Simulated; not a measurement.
# Scatterers in a linear Be chain, part 3 of 4

Which defect blocks the current most, and in which spin?

DFT RPBE, plane waves, PAW; relaxation of a chain's period (the session's first sound run).

So far. Step 2 (The relaxed wire): The cell's length comes to 2.169 Å with no moment. That is +21 % against the start, more than a small adjustment. Step 3 (The wire at its relaxed period): At the computed energy nearest the Fermi level there are 0 channels a spin, and the thermal average gives 5.1e-4 G₀; the gap is 0.46 eV.

### 4. Relaxation of the scattering region, 18 atoms, spin collinear, defect CN placed at the side, bridge site (continued)

Level of this step: DFT RPBE, plane waves, PAW; relaxation of a junction in a chain, ends held.

The steps of the relaxation (22 of 27):

```
step  energy less that of the first step (eV)  largest force component (eV/Å)
   1                                   0.0000                          1.2968
   2                                  -0.1333                          1.0133
   3                                  -0.2239                          0.7522
   5                                  -0.3401                          2.3521
   6                                  -0.4685                          2.4716
   7                                  -0.6461                          2.0994
   8                                  -0.8912                          1.3418
  10                                  -1.0231                          0.2875
  11                                  -1.0462                          0.8864
  12                                  -1.0645                          0.4940
  13                                  -1.0852                          0.1571
  15                                  -1.1046                          0.0945
  16                                  -1.1086                          0.0815
  17                                  -1.1098                          0.0528
  18                                  -1.1120                          0.0379
  20                                  -1.1132                          0.0605
  21                                  -1.1140                          0.0374
  22                                  -1.1142                          0.0481
  23                                  -1.1099                          0.3301
  25                                  -1.1149                          0.0430
  26                                  -1.1151                          0.0161
  27                                  -1.1151                          0.0161
```

Relaxation step 23 was tried and not accepted.

The run keeps the 2 symmetry operations that it works with, so distortions that break them were not tested.

The atoms that moved most (Å):

```
atom     dx     dy      dz  length
Be10  0.000  2.184   0.573   2.258
 Be9  0.000  1.712  -0.320   1.741
 N18  0.000  1.018   0.995   1.423
 C17  0.000  1.418   0.047   1.419
Be11  0.000  1.019   0.152   1.031
 Be8  0.000  0.863  -0.074   0.866
 Be7  0.000  0.370  -0.007   0.370
Be12  0.000  0.305   0.020   0.306
```

The relaxed structure:

```
Be C N
1.0
     7.50000    0.00000    0.00000
     0.00000    7.50000    0.00000
     0.00000    0.00000   34.71130
Be C N
16 1 1
Direct
  0.50000 0.50000 0.00000
  0.50000 0.50000 0.06250
  0.50000 0.50000 0.12500
  0.50000 0.50000 0.18750
  0.50000 0.50346 0.25006
  0.50000 0.51661 0.31260
  0.50000 0.54929 0.37479
  0.50000 0.61509 0.43538
  0.50000 0.72823 0.49078
  0.50000 0.79127 0.57901
  0.50000 0.63592 0.62939
  0.50000 0.54068 0.68808
  0.50000 0.50000 0.75000
  0.50000 0.50000 0.81250
  0.50000 0.50000 0.87500
  0.50000 0.50000 0.93750
  0.50000 0.87696 0.52708
  0.50000 0.97959 0.55439
```

This step gave:

| Property | Result |
| --- | --- |
| energy at zero smearing | -2102.4073 eV |
| total moment | 0.9841 μB |
| absolute moment | 3.442 μB |

The largest force component on a free atom ends at 0.016 eV/Å, under the limit of 0.03. C ends nearest to N at 1.22 Å, Be at 1.68 Å and Be at 1.91 Å. 4 atoms of the wire itself, hydrogen apart, moved by over 0.45 Å, up to 2.26 Å.

### 5. Transmission, 18 atoms, spin collinear, defect CN placed at the side, bridge site

This step: DFT RPBE, plane waves, PAW; transmission of a junction in a chain.

The cell is now read as a scatterer between two semi-infinite leads, named by two sites one period apart. The scattering states in its self-consistent potential are matched to the leads' states at each energy. One point across is taken, as for a wire in vacuum.

input.yaml

```yaml
crystal:
  lattice:
    - [7.5, 0.0, 0.0]
    - [0.0, 7.5, 0.0]
    - [0.0, 0.0, 34.7113018056]
  atoms:
    - { symbol: Be, position: [0.5, 0.5, 0.0] }
    - { symbol: Be, position: [0.5, 0.5, 0.0625] }
    - { symbol: Be, position: [0.5, 0.5, 0.125] }
    - { symbol: Be, position: [0.5, 0.5, 0.1875] }
    - { symbol: Be, position: [0.5, 0.5034594076, 0.2500648385] }
    - { symbol: Be, position: [0.5, 0.5166063302, 0.3126043965] }
    - { symbol: Be, position: [0.5, 0.5492862372, 0.374789364] }
    - { symbol: Be, position: [0.5, 0.6150911563, 0.4353815343] }
    - { symbol: Be, position: [0.5, 0.7282265751, 0.4907784159] }
    - { symbol: Be, position: [0.5, 0.7912663233, 0.5790098667] }
    - { symbol: Be, position: [0.5, 0.6359178627, 0.6293924482] }
    - { symbol: Be, position: [0.5, 0.5406787924, 0.6880775658] }
    - { symbol: Be, position: [0.5, 0.5, 0.75] }
    - { symbol: Be, position: [0.5, 0.5, 0.8125] }
    - { symbol: Be, position: [0.5, 0.5, 0.875] }
    - { symbol: Be, position: [0.5, 0.5, 0.9375] }
    - { symbol: C, position: [0.5, 0.8769570687, 0.5270781711] }
    - { symbol: "N", position: [0.5, 0.9795940402, 0.5543863038], spin: 0.08 }
magnetization:
  spin_polarized: true
kpoints:
  mp_grid: { grid: [1, 1, 4] }
scf:
  occupations: { method: fermi_dirac, width: 0.05 }
hamiltonian:
  xc: rpbe
output:
  transmission:
    e_range: [-2, 2]
    de: 0.035
    kmesh: [1, 1]
    reduced_basis: true
    leads: [[15, 0]]
  dos: { projected: true, e_range: [-4, 3] }
  write_potential: true
  write_density: true
  volumetric_format: npy
  elf: true
```

Launch:

```
$ dft run input.yaml --threads 4 --pin off --max-ram 8192MiB --backend cpu --events-out ev --progress --plain --runs-dir out
```

Numbers of over 12 decimals in the logs are rounded to 6 here.

The program printed:

```text
[...]
Crystal: 18 atoms, lattice volume = 1952.511 Å³
Basis set: ecut = 420 eV, 38245 PW (Γ)
Bands: 39, of which v1, the nominal top of the filled ones, is band 21 counted from 1 (20 counted from 0)
Symmetry: 2 space group operations
[...]
k-points: 3 of 4 (time reversal used)
[...]
Starting moments: Σ|m| = 0.08 μB on 1 of 18 sites
[...]
SCF iter   1: F=—  HF=-2109.192228 eV  |F-HF|=—  |Δ(HF+E_count)|=         —  Δρ=1.50e-2 (↑1.46e-2 ↓1.50e-2)  dr2=3.37e1  dr2_m=2.30e-3  M=0.009 μB ∫|m|=0.023 μB  β_m=0.30  ethr=3.10e-3  ⟨swp⟩=12.5  Hψ=1920  notcnv=0  defer=13
[...]
SCF iter   2: F=—  HF=-2104.951556 eV  |F-HF|=—  |Δ(HF+E_count)|=    4.24e0  Δρ=9.57e-3 (↑9.46e-3 ↓9.57e-3)  dr2=1.02e1  dr2_m=1.15e-3  M=0.091 μB ∫|m|=0.095 μB  β_m=0.30  ethr=3.10e-3  ⟨swp⟩=3.0  Hψ=478  notcnv=0  defer=46
spin-set hold released at iteration 2 (site moments show no strong build): the magnetisation degrees of freedom join the quasi-Newton model from the next iteration; the mixer history was kept
SCF iter   3: F=—  HF=-2102.825959 eV  |F-HF|=—  |Δ(HF+E_count)|=    2.13e0  Δρ=5.28e-3 (↑5.15e-3 ↓5.28e-3)  dr2=3.20e0  dr2_m=9.60e-4  M=0.141 μB ∫|m|=0.146 μB  β_m=0.30  ethr=3.10e-3  ⟨swp⟩=5.2  Hψ=547  notcnv=0  defer=20
[...]
SCF iter  37: F=-2102.411647 eV  HF=-2102.411647 eV  |F-HF|=4.77e-10  |Δ(HF+E_count)|=   1.44e-8  Δρ=1.31e-7 (↑1.20e-7 ↓1.31e-7)  dr2=1.49e-9  dr2_m=1.98e-10  M=0.984 μB ∫|m|=3.425 μB  ethr=1.76e-11  ⟨swp⟩=4.0  Hψ=536  notcnv=0
SCF 1 converged in 37 iterations: F = -2102.411647 eV  dr2 = 1.49e-9
[...]
transmission: 88 of 528 steps passed
transmission: 132 of 528 steps passed
[...]
transmission: 528 of 528 steps passed
WARN: The output density's exchange-correlation potential varies sharply where the density is thin. Do not read a vacuum level from v_tot or v_xc, or from such a field of the output density. On a cell that repeats whose density bears no net charge and no dipole along the vacuum's axis use v_es (v_loc + v_h of the components); under efield.dipole_correction with no amplitude use v_es + v_field, which holds any externa [...]
Second SCF, for the conductance: iteration 1, dr2 1.847e-3 eV
Second SCF, for the conductance: iteration 2, dr2 4.186e-4 eV
Second SCF, for the conductance: iteration 3, dr2 2.460e-5 eV
Second SCF, for the conductance: iteration 4, dr2 1.206e-5 eV
Second SCF, for the conductance: iteration 5, dr2 3.424e-6 eV
Second SCF, for the conductance: iteration 6, dr2 2.033e-7 eV
Second SCF, for the conductance: iteration 7, dr2 1.270e-7 eV
Second SCF, for the conductance: iteration 8, dr2 9.159e-8 eV
Second SCF, for the conductance: iteration 9, dr2 6.549e-8 eV
Second SCF, for the conductance: iteration 10, dr2 3.144e-8 eV
Second SCF, for the conductance: iteration 11, dr2 6.096e-9 eV
Second SCF, for the conductance: iteration 12, dr2 1.730e-9 eV
Second SCF, for the conductance: iteration 13, dr2 6.375e-10 eV
transmission: 88 of 528 steps passed
transmission: 132 of 528 steps passed
[...]
transmission: 528 of 528 steps passed
SCF converged after 37 iterations
Magnetization: 0.9841 μB (20.9921 up, 20.0079 down)
Absolute magnetization: 3.4415 μB (∫|ρ↑−ρ↓|, with the PAW one-centre terms)
[...]
Per-site moments (μB) at R_I (Å): [(-3.067249828904693e-5, 0.894901), (2.1200380256378135e-6, 0.894901), (6.546452616023446e-5, 0.894901), (0.000190121, 0.894901), (-2.644392658389483e-5, 0.895893), (1.2116195287092946e-5, 0.896112), (-0.00150299, 0.891150), (0.000522836, 0.866988), (0.034097, 0.694168), (0.034708, 0.681009), (0.00839231, 0.866834), (0.00296729, 0.890440), (0.00256883, 0.894901), (0.000469165, 0.894901), (-9.566977590283942e-5, 0.894901), (-7.96103441672747e-5, 0.894901), (0.046132, 0.503702), (0.082016, 0.503702)]
Free energy (F): -2102.411647 eV
[...]
Internal energy: -2102.401181 eV  (E = F + TS)
E sigma→0 (E₀):  -2102.406414 eV
Entropy (-TS):   -0.010466 eV (-0.581 meV/atom)
Fermi energy:    -2.455038 eV
[...]
--- Band table (eV; the first three rows and the last of 6) ---
  k-point 0 ↑: bands = [... 17 lower, -3.1755, -3.0558, -2.8496, -2.6934, -2.0816, -2.0327, -1.9780, -1.8979, ... 14 higher]
  k-point 1 ↑: bands = [... 17 lower, -3.1678, -3.0622, -2.8490, -2.6933, -2.0838, -2.0269, -1.9804, -1.8997, ... 14 higher]
  k-point 2 ↑: bands = [... 17 lower, -3.1593, -3.0695, -2.8483, -2.6931, -2.0858, -2.0210, -1.9826, -1.9095, ... 14 higher]
  k-point 2 ↓: bands = [... 17 lower, -3.1243, -2.8447, -2.6860, -2.2528, -2.0697, -1.9902, -1.9812, -1.8897, ... 14 higher]
--- Transmission ---
  basis      : 497 plane waves across, 44 finite elements along
  points     : 1, standing for a mesh of 1 x 1
  unconverged: the k-mesh may be too coarse, since an axis without vacuum has one point: set a kmesh with more there, and mesh_tolerance
  filling    : by the input's occupations and mesh, since a second SCF (13 iterations) under fermi_dirac of width 0.025852 eV on a mesh of 1 x 1 x 4 was given up (it leaves the leads farther from neutral, as where the junction pins its level). The conductance of leads with a gap can be off by orders of magnitude
[...]
crystal 0  : Be1, at the sites [15, 0], period 2.1695 Å, over 17.36 Å; its Hamiltonian steps by up to 8.8 meV
[...]
filled         : 102.7 meV under the level at which it is neutral
    channels       : 0.000000e0 up, 0.000000e0 down
[...]
slowest decay  : 0.1082 /Å at (0.0000, 0.0000)
  junction   : crystal 0 to crystal 0, -0.43 to 32.11 Å
    transmission   : 0.000000e0 up, 0.000000e0 down
    error estimate : 0.000000e0 up, 0.000000e0 down from the reduction of the transverse basis, at the most 8.965803e-5 at 1.955000 eV
    conductance    : 2.7291e8 S/m² at 300 K (2.7060e8 on every other energy)
    error estimate : 0.8 % from the energy spacing and 0.7 % from band edges of the leads and from resonances (wavevectors taken as independent; lower de), 0.0 % from the reduction of the transverse basis, 75.1 % from the steps of its leads' Hamiltonians or their offsets (lay more layers), 35.3 % from the distance to neutral
    resistance     : 3.6624e3 Ω µm² beyond half of each lead's own
```

Wall time 2.4 min (4 threads of Arm Neoverse V2, shared host); peak memory 2.4 GiB.

This step gave:

```yaml
energy_at_zero_smearing: -2102.4064 eV
absolute_moment: 3.441 μB
transmission_at_the_energy_nearest_the_fermi_level_spin_up: 0
transmission_at_the_energy_nearest_the_fermi_level_spin_down: 0
channels_at_the_energy_nearest_the_fermi_level_spin_up: 0
channels_at_the_energy_nearest_the_fermi_level_spin_down: 0
step_of_the_lead_s_hamiltonian: 8.8 meV
slowest_decay_in_the_lead_at_the_energy_nearest_the_fermi_level: 0.1082 Å⁻¹
conductance_of_the_junction: 1.98e-6 G₀
```

The transmission by energy, zero at the Fermi level:

| energy (eV) | spin up | spin down |
| --- | --- | --- |
| -2.000 | 1.9e-4 | 6.2e-5 |
| -1.790 | 3.2e-5 | 1.8e-6 |
| -1.615 | 1.4e-6 | 1.6e-5 |
| -1.405 | 9.1e-5 | 1.1e-4 |
| -1.195 | 3.4e-4 | 2.9e-4 |
| -0.985 | 9.2e-4 | 5.6e-4 |
| -0.810 | 0.00260 | 8.9e-4 |
| -0.635 | 0.114 | 0.00135 |
| -0.600 | 0.0466 | 0.00150 |
| -0.390 | 7.8e-5 | 0.00417 |
| -0.215 | 1.0e-5 | 0.00249 |
| -0.005 | 0 | 0 |
| 0.205 | 0 | 0 |
| 0.415 | 0.0423 | 0.0233 |
| 0.590 | 0.127 | 0.152 |
| 0.800 | 0.272 | 0.286 |
| 1.010 | 0.357 | 0.364 |
| 1.185 | 0.430 | 0.417 |
| 1.395 | 0.488 | 0.458 |
| 1.605 | 0.515 | 0.469 |
| 1.815 | 0.532 | 0.476 |

Table of open channels of the lead by energy, zero at the Fermi level:

| energy (eV) | spin up | spin down |
| --- | --- | --- |
| -2.00 | 1 | 1 |
| -1.90 | 1 | 1 |
| -1.79 | 1 | 1 |
| -1.69 | 1 | 1 |
| -1.58 | 1 | 1 |
| -1.48 | 1 | 1 |
| -1.37 | 1 | 1 |
| -1.23 | 1 | 1 |
| -1.12 | 1 | 1 |
| -1.02 | 1 | 1 |
| -0.92 | 1 | 1 |
| -0.81 | 1 | 1 |
| -0.70 | 1 | 1 |
| -0.60 | 1 | 1 |
| -0.49 | 1 | 1 |
| -0.39 | 1 | 1 |
| -0.28 | 1 | 1 |
| -0.18 | 1 | 1 |
| -0.07 | 0 | 0 |
| -0.01 | 0 | 0 |
| 0.07 | 0 | 0 |
| 0.17 | 0 | 0 |
| 0.28 | 0 | 0 |
| 0.38 | 2 | 2 |
| 0.48 | 2 | 2 |
| 0.59 | 2 | 2 |
| 0.69 | 2 | 2 |
| 0.80 | 2 | 2 |
| 0.91 | 2 | 2 |
| 1.01 | 2 | 2 |
| 1.11 | 2 | 2 |
| 1.22 | 2 | 2 |
| 1.36 | 2 | 2 |
| 1.47 | 2 | 2 |
| 1.57 | 2 | 2 |
| 1.68 | 2 | 2 |
| 1.78 | 2 | 2 |
| 1.89 | 2 | 2 |
| 1.99 | 2 | 2 |

Projected DOS an atom over height of the atomic layer and energy from the Fermi level.  broadened by a Gaussian of 0.15 eV, since few k-points sample the long cell.

Ten even steps from '_' (0.00 states/eV) to '@' (1.37 states/eV), each cell a mean:
```
__________________::..______________
__________________::::______________
__________________--::______________
__________________++==______________
__________________##++______________
__________________==--______________
____________________________________
______________....::......__________
____......____..::++==::______......
....__..::::____::::..::____::::....
::::..__::::..__::____::__..--..__..
__..--..__--::__::____::__::::__::--
::....::__..--__::____::__--....::..
::::__--::__==__::____::__==__::::__
..::--__==__==..::____::..--__==__--
::::::..--..--::..____..::::::::::::
::::::--..==..--..____..==..==..--::
::--::--..++__++..____..++__==::----
----==::==--..**..____..##::::++::--
====--==++::++%%..____..##**::==++--
****####**##@@##________++@@%%****##
@@@@@@%%%%%%**--________::++##%%%%@@
```
Columns: height of the atomic layer (Å) from 0 to 32.5 (not evenly spaced); rows upwards: energy from the Fermi level (eV) from -3.98 to 1.47.

Spin density in the cb plane at fractional x = 0.500, with atoms of Be and C and N within 0.2 Å of it.

Ten even steps from '0' (-0.03 e/Å³) to '9' (0.43 e/Å³), each cell a mean:
```
00000000000000000000112210242110000000000000
00000000000000000001123520132211000000000000
00000000000000000011122221001221100000000000
00000000000000000011110022100111110000000000
00000000000000000011100122111001110000000000
00000000000000000000011111111000010000000000
00000000000000000000111111110000000000000000
00000111100000000000111111100000000000000111
00000100000000000000011100000000001100000111
00000000000000000000000000000000001111100000
11100000000000000000000000000000000111000000
11100000000000000000000000000000000000000000
10000000000000000000000000000000000000000000
00000000000000000000000000000000000000000000
00000000000000000000000000000000000000000000
00000000000000000000000000000000000000000000
00000000000000000000000000000000000000000000
00000000000000000000000001110000000000000000
00000000000000000000000002530000000000000000
00000000000000000000000003930000000000000000
```
Columns run along c (16.0 Å, from fractional 0.28 to 0.74 of the cell), rows up along b (7.5 Å). Atoms in or near the plane, at fractional coordinates: Be at (0.31, 0.52), Be at (0.37, 0.55), Be at (0.44, 0.62), Be at (0.49, 0.73), Be at (0.58, 0.79), Be at (0.63, 0.64), Be at (0.69, 0.54), C at (0.53, 0.88), N at (0.55, 0.98).

ELF in the cb plane at fractional x = 0.500, with atoms of Be and C and N within 0.2 Å of it. It is the smooth field of the valence electrons, not physical close to the nuclei.

Ten even steps from '0' (0.00 × 1e-1) to '9' (9.97 × 1e-1), each cell a mean:
```
00000000000013323677677248841122100000000000
00000000000025544798537778743565100000000000
00000000111147864699615766326886211100000000
00121002442258984389977641039996334310011000
11454214775359995038987630289994367631233111
23687426998329998104776544899971489842476322
24899626999408999623665568999951799943799535
23999805999816999976555579999715999813999626
13999925999921899997644468998308999816999607
44999932999941699997532346764249999608999709
31899931799962368886421123321259999318999508
32799942589951124553210000000158996338999417
42699842368741001210000000000137863238998427
21367621134420000000000000000014431126886325
10134310001100000000000000000001100014653113
00011100000000000000013442100000000001321001
00000000000000000000035776310000000000000000
00000000000000000000147888620000000000000000
00000000000000000111258899740000000000000000
00000000000001112344467579841000000000000000
```
Columns run along c (16.0 Å, from fractional 0.31 to 0.77 of the cell), rows up along b (7.5 Å). Atoms in or near the plane, at fractional coordinates: Be at (0.31, 0.52), Be at (0.37, 0.55), Be at (0.44, 0.62), Be at (0.49, 0.73), Be at (0.58, 0.79), Be at (0.63, 0.64), Be at (0.69, 0.54), Be at (0.75, 0.50), C at (0.53, 0.88), N at (0.55, 0.98).

Valence density in the cb plane at fractional x = 0.500, with atoms of Be and C and N within 0.2 Å of it. It is the smooth field of the valence electrons, not physical close to the nuclei.

Ten steps, logarithmic in the rise over the least value, from '0' (0.0 e/Å³) to '9' (3.8 e/Å³), each cell a mean:
```
00000000000000001135689998531000000000000000
00000000000000011246789987532110000000000000
00000000000001122357888765433211000000000000
00000000001112233357776553234332110000000000
00000011111223444345665433345432221110000000
11111112233334454324443333455543333221111111
22233223444324555433222223445532444322222212
23444423455423444432211112334423555433443323
33455423555433333321100011222224555423554324
33455433444432222111000000111223444324555424
33444432333221111000000000000112333324444324
22333322222110000000000000000001122223333323
21222111111000000000000000000000011112222222
11111000000000000000000000000000000001111111
00000000000000000000000000000000000000000000
00000000000000000000000000000000000000000000
00000000000000000000001221000000000000000000
00000000000000000000123443100000000000000000
00000000000000000001246775310000000000000000
00000000000000000012468997420000000000000000
```
Columns run along c (16.0 Å, from fractional 0.31 to 0.77 of the cell), rows up along b (7.5 Å). Atoms in or near the plane, at fractional coordinates: Be at (0.31, 0.52), Be at (0.37, 0.55), Be at (0.44, 0.62), Be at (0.49, 0.73), Be at (0.58, 0.79), Be at (0.63, 0.64), Be at (0.69, 0.54), Be at (0.75, 0.50), C at (0.53, 0.88), N at (0.55, 0.98).

The conductance is 2.0e-6 G₀, with 0 spin-up and 0 spin-down channels open in the lead. The lead's Hamiltonian steps by 8.8 meV, which the program lets pass, though it counts in the error estimate. The largest term of the program's error estimate is 75 %.

(Part 3 of 4 ends here.)

[Logs are printed without paths, hosts, clocks, repeated set-up lines and the standing remarks that a program may print on its own settings, such as how far it seeks lower states.]

[Hosts, paths, dates, database ids (printed as entryN), source tags and the programs' standing remarks are cut or masked in the printed files.]
